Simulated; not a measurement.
Entries from a set of simulations; values are calculated unless marked as measured.

## LiZnF3: relaxing a made-up structure

It takes space group Pm-3m (No. 221, cubic). The conventional cell has a = 3.964 Å, b = 3.964 Å, c = 3.964 Å, α = 90.00°, β = 90.00°, γ = 90.00°. Zn has 6 F at 1.98 Å nearest. Nearest to F lie 2 Zn at 1.98 Å. Nearest to Li lie 12 F at 2.80 Å. Farther neighbours and most contacts between anions are not listed.

```
Zn F Li
1.0
     3.96404    0.00000    0.00000
     0.00000    3.96404    0.00000
     0.00000    0.00000    3.96404
Zn F Li
1 3 1
Direct
  0.00000 0.00000 0.00000
  0.50000 0.00000 0.00000
  0.00000 0.00000 0.50000
  0.00000 0.50000 0.00000
  0.50000 0.50000 0.50000
```

| Property | Result |
| --- | --- |
| method | DFT, r2SCAN, plane-wave PAW, files of the set soft_1, scalar-relativistic, no spin, cell and ions relaxed at zero pressure; PAW set soft_1 (and 1 further level or step) |
| program | unnamed code |
| settings of one run | cutoff 500 eV, 7×7×7 k-mesh, Fermi-Dirac occupations, smearing width 0.05 eV, PAW set soft 1 |
| cost | 2 runs, 14 s in all on 4 threads of AMD EPYC 7R13 (Zen 3), shared host (the runs of this entry) |
| space group, relaxed | Pm-3m |
| conventional cell | a = 3.964, b = 3.964, c = 3.964 Å; α = 90.0°, β = 90.0°, γ = 90.0° |
| volume per atom | 12.46 Å³ (guess 11.99) |

LiZnF3 relaxes to Pm-3m with a = 3.964, b = 3.964 and c = 3.964 Å. The guessed volume was 4 % too small.

[Logs are printed without paths, hosts, clocks, repeated set-up lines and the standing remarks that a program may print on its own settings, such as how far it seeks lower states.]

[Hosts, paths, dates, database ids (printed as entryN), source tags and the programs' standing remarks are cut or masked in the printed files.]
